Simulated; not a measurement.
# Simulated STM of honeycomb BP on Zr(0001), part 3 of 3

What would an STM show on honeycomb BP on Zr(0001) at several biases?

Plane-wave DFT, PBE-D3(BJ), built-in PAW (the session's first sound run).

So far, work function, upper face (eV): step 2 (relaxing the slab) 5.29; step 3 (band densities for the images) 5.33.

## (5) The same run with other settings: scf.mixing.preconditioner = "none"

Level of this step: plane-wave DFT, PBE-D3(BJ), built-in PAW; Tersoff-Hamann images.

Another changed input: it repeats the earlier run that gave the images with scf.mixing.preconditioner to none; its output block differs too.

Input file input.yaml:

```yaml
crystal:
  lattice:
    - [3.21, 0.0, 0.0]
    - [-1.605, 2.7799415461, 0.0]
    - [0.0, 0.0, 27.718085]
  atoms:
    - { symbol: Zr, position: [0.3333333333, 0.6666666667, 0.3066589918] }
    - { symbol: Zr, position: [0.0, 0.0, 0.3994754688] }
    - { symbol: Zr, position: [0.3333333333, 0.6666666667, 0.4910713563] }
    - { symbol: Zr, position: [0.0, 0.0, 0.5870380079] }
    - { symbol: P, position: [0.0, 0.0, 0.6792162374] }
    - { symbol: B, position: [0.6666666667, 0.3333333333, 0.6538939454] }
kpoints:
  mp_grid: { grid: [24, 24, 1] }
hamiltonian:
  xc: pbe
  dispersion: d3bj
scf:
  occupations: { method: fermi_dirac, width: 0.05 }
  convergence: { dr2_threshold: 1.0e-09 }
  n_extra_bands: 15
  mixing: { preconditioner: none }
efield:
  axis: 3
  dipole_correction: true
  ramp_position: 0.97
  ramp_width: 0.06
output:
  band_densities: [{ e_range: [-0.7, 0] }, { e_range: [0, 0.7] }]
  write_potential: true
  write_density: true
  volumetric_format: npy
```

The run is started by

```sh
> dft run input.yaml --threads 2 --pin off --max-ram 3072MiB --backend cpu --events-out ev --progress --plain --runs-dir out
```

Numbers of over 12 decimals in the logs are rounded to 6 here.

What it wrote:

```text
[...]
Crystal: 6 atoms, lattice volume = 247.345 Å³
Basis set: ecut = 420 eV, 4929 PW (Γ)
Bands: 43, of which v1, the nominal top of the filled ones, is band 28 counted from 1 (27 counted from 0)
Symmetry: 6 space group operations
[...]
k-points: 61 of 576 (time reversal used)
[...]
SCF iter   1: F=—  HF=-17648.968042 eV  |F-HF|=—  |Δ(HF+E_count)|=         —  Δρ=6.63e-3  dr2=2.15e0  ethr=1.77e-3  p=-0.083 e·Å  D=-6.08e-2 V/Å  ΔV_dip=1.69 eV  dr2_dipole=2.46e-3  V_vac-E_F(+/−)=5.90/4.21 eV  ⟨swp⟩=7.2  Hψ=12424  notcnv=0  defer=83
[...]
SCF iter  17: F=-17648.910836 eV  HF=-17648.910836 eV  |F-HF|=8.29e-10  |Δ(HF+E_count)|=  5.57e-10  Δρ=1.30e-7  dr2=6.31e-10  ethr=1.79e-12  p=-0.055 e·Å  D=-4.02e-2 V/Å  ΔV_dip=1.11 eV  dr2_dipole=2.99e-10  V_vac-E_F(+/−)=5.33/4.22 eV  ⟨swp⟩=12.0  Hψ=9105  notcnv=0
SCF 1 converged in 17 iterations: F = -17648.910836 eV  dr2 = 6.31e-10
[...]
SCF converged after 17 iterations
Stability not checked: this state was not tested for a lower state beside it, because the mixer in use, unlike msr1, does not test its closes by its own steps (another_mixer; see scf.mixing.algorithm and scf.lower_state_search)
Free energy (F): -17648.910836 eV
[...]
Internal energy: -17648.855815 eV  (E = F + TS)
E sigma→0 (E₀):  -17648.883325 eV
Entropy (-TS):   -0.055021 eV (-9.170 meV/atom)
Fermi energy:    3.563510 eV
Dipole field:    D = -0.040136 V/Å  (p = -0.054862 e·Å, saw-weighted, corrected)
Work function:   Φ+ = 5.3285 eV   Φ− = 4.2160 eV
[...]
--- Band table (eV; the first three rows and the last of 61) ---
  k-point 0: bands = [... 24 lower, 3.5135, 3.5761, 4.3387, 4.4226, 4.4549, 4.4549, 4.5203, 4.5203, ... 11 higher]
  k-point 1: bands = [... 24 lower, 3.5038, 3.5892, 4.2815, 4.2951, 4.4594, 4.4953, 4.5084, 4.5597, ... 11 higher]
  k-point 2: bands = [... 24 lower, 3.4409, 3.5902, 4.0474, 4.1268, 4.3648, 4.4769, 4.6127, 4.6751, ... 11 higher]
  k-point 60: bands = [... 24 lower, 2.3745, 2.5798, 2.8538, 3.4544, 3.6683, 3.7207, 3.7761, 3.8849, ... 11 higher]
--- Band densities, each state counted as filled ---
  window                                       electrons  max residual (eV)  cut levels
  e_range: [-0.7, 0]                            4.500000             5.8e-6           0
  e_range: [0, 0.7]                             4.166667             4.2e-4           0
```

It took 93 s on 2 threads of Arm Neoverse N1, shared host; peak memory 0.94 GiB.

Numbers from this step:

```yaml
work_function_lower_face: 4.216 eV
dipole_along_the_normal: -0.05486 e·Å
step_between_the_vacuum_levels: 1.113 eV
```

Tip height over the top atom over a1 and a2. Constant current at the density 8.246e-05 e/Å^3, sample bias -0.7 V.

Ten even steps from '_' (2.60 Å) to '@' (3.22 Å):
```
@@@@@@@@%%%%##****++========++****##%%%%@@@@@@@@
@@@@@@%%%%####**++==========++**####%%%%@@@@@@@@
@@@@%%%%####**++++========++++**####%%%%@@@@@@@@
@@%%%%####****++==========++****####%%%%@@@@@@@@
%%%%####****++============++****####%%%%%%%%%%%%
######****++====------====++****######%%%%%%%%%%
##****++++====--------====++++****##############
****++++====----------====++++**********##******
++++========--------========++++++++********++++
============------==============++++++++++++++==
================================================
--======================------------------------
======++++++++++++======----::::::....::::::----
==++++++******++++++====--::::....__....::::--==
++****************++====--::..________..::--====
****##########****++++==--::..______..::--==++++
################**++++==--..________..--==++++**
##%%%%%%%%%%####****++==--....__....--==++****##
%%%%%%%%%%%%%%##****++==--::....::--==++****##%%
@@@@@@@@@@%%%%####**++==--::::::--==++**####%%%%
@@@@@@@@@@%%%%##****++==--::::--==++****##%%%%@@
@@@@@@@@@@%%%%##**++++==------==++++**##%%%%@@@@
@@@@@@@@@@%%%%##**++====----====++**##%%%%@@@@@@
@@@@@@@@@@%%####**++====--====++**####%%@@@@@@@@
```
Columns: a1 from 0 to 0.958; rows upwards: a2 from 0 to 0.958.

Tip height over the top atom over a1 and a2. Constant current at the density 5.252e-05 e/Å^3, sample bias +0.7 V.

Ten even steps from '0' (2.69 Å) to '9' (3.21 Å):
```
999987765433334567789999
999887654433344567889999
998876654333345667889999
888766543333345667888999
877665433333345667788888
776654332223345667778887
665543322223345566777777
554433222223344556666666
444333222233344455555555
433333222333334444444444
333333333333333333333333
333333333333332222222223
334444444433322111111223
444555554443221100011223
455666655443211000011234
566666665543210000012345
677777766543210000123456
778887776543210001234567
888888776543211112345677
899988876543211123456788
999998876543222234567889
999998876543222345678899
999998776543333456778999
999988765443334456788999
```
Columns: a1 from 0 to 0.958; rows upwards: a2 from 0 to 0.958.

```csv
quantity,this run,earlier run,difference
"work function, upper face (eV)",5.329,5.329,-5.3e-4
"work function, lower face (eV)",4.216,4.215,5.7e-4
dipole along the normal (e·Å),-0.05486,-0.05492,5.4e-5
decay constant at -0.7 V (Å⁻¹),1.405,1.405,-2.0e-5
"corrugation at -0.7 V, setpoint from 3 Å (Å)",0.6239,0.6239,2.2e-7
decay constant at +0.7 V (Å⁻¹),1.266,1.266,-3.1e-5
"corrugation at +0.7 V, setpoint from 3 Å (Å)",0.5155,0.5155,-2.2e-6
```

Nothing in the table moves by 0.01 in its unit (for the dipole 0.5 % and 5e-5 e·Å). The run took 17 SCF cycles against 10.

## (6) Summary of results

| Quantity | Value |
| --- | --- |
| work function | 5.33 eV |
| filled states, sample bias -0.2 V, setpoint the mean density at 3 Å | corrugation 0.77 Å, highest over P |
| filled states, sample bias -0.2 V, setpoint the mean density at 4.5 Å | corrugation 0.22 Å, highest over P |
| filled states, sample bias -0.7 V, setpoint the mean density at 3 Å | corrugation 0.62 Å, highest over P |
| filled states, sample bias -0.7 V, setpoint the mean density at 4.5 Å | corrugation 0.22 Å, highest over P |
| filled states, sample bias -1.5 V, setpoint the mean density at 3 Å | corrugation 0.65 Å, highest over P |
| filled states, sample bias -1.5 V, setpoint the mean density at 4.5 Å | corrugation 0.25 Å, highest over P |
| empty states, sample bias +0.2 V, setpoint the mean density at 3 Å | corrugation 0.72 Å, highest over P |
| empty states, sample bias +0.2 V, setpoint the mean density at 4.5 Å | corrugation 0.20 Å, highest over P |
| empty states, sample bias +0.7 V, setpoint the mean density at 3 Å | corrugation 0.52 Å, highest over P |
| empty states, sample bias +0.7 V, setpoint the mean density at 4.5 Å | corrugation 0.14 Å, highest over P |
| empty states, sample bias +1.5 V, setpoint the mean density at 3 Å | corrugation 0.41 Å, highest over P |
| empty states, sample bias +1.5 V, setpoint the mean density at 4.5 Å | corrugation 0.093 Å, highest over P |

The bright spots lie over P in the filled states and over P in the empty states, with corrugations from 0.093 to 0.77 Å. Between 3 and 5 Å the density falls as exp(−2κz) with κ from 1.18 to 1.45 Å⁻¹, so the current drops by a factor of 11 to 18 per ångström. The Tersoff-Hamann model takes an s-wave tip and leaves out forces between tip and sample. The metal is strained in the plane to fit the layer, and one registry was run. Spin-orbit coupling is left out.

[Logs are printed without paths, hosts, clocks, repeated set-up lines and the standing remarks that a program may print on its own settings, such as how far it seeks lower states.]

[Hosts, paths, dates, database ids (printed as entryN), source tags and the programs' standing remarks are cut or masked in the printed files.]
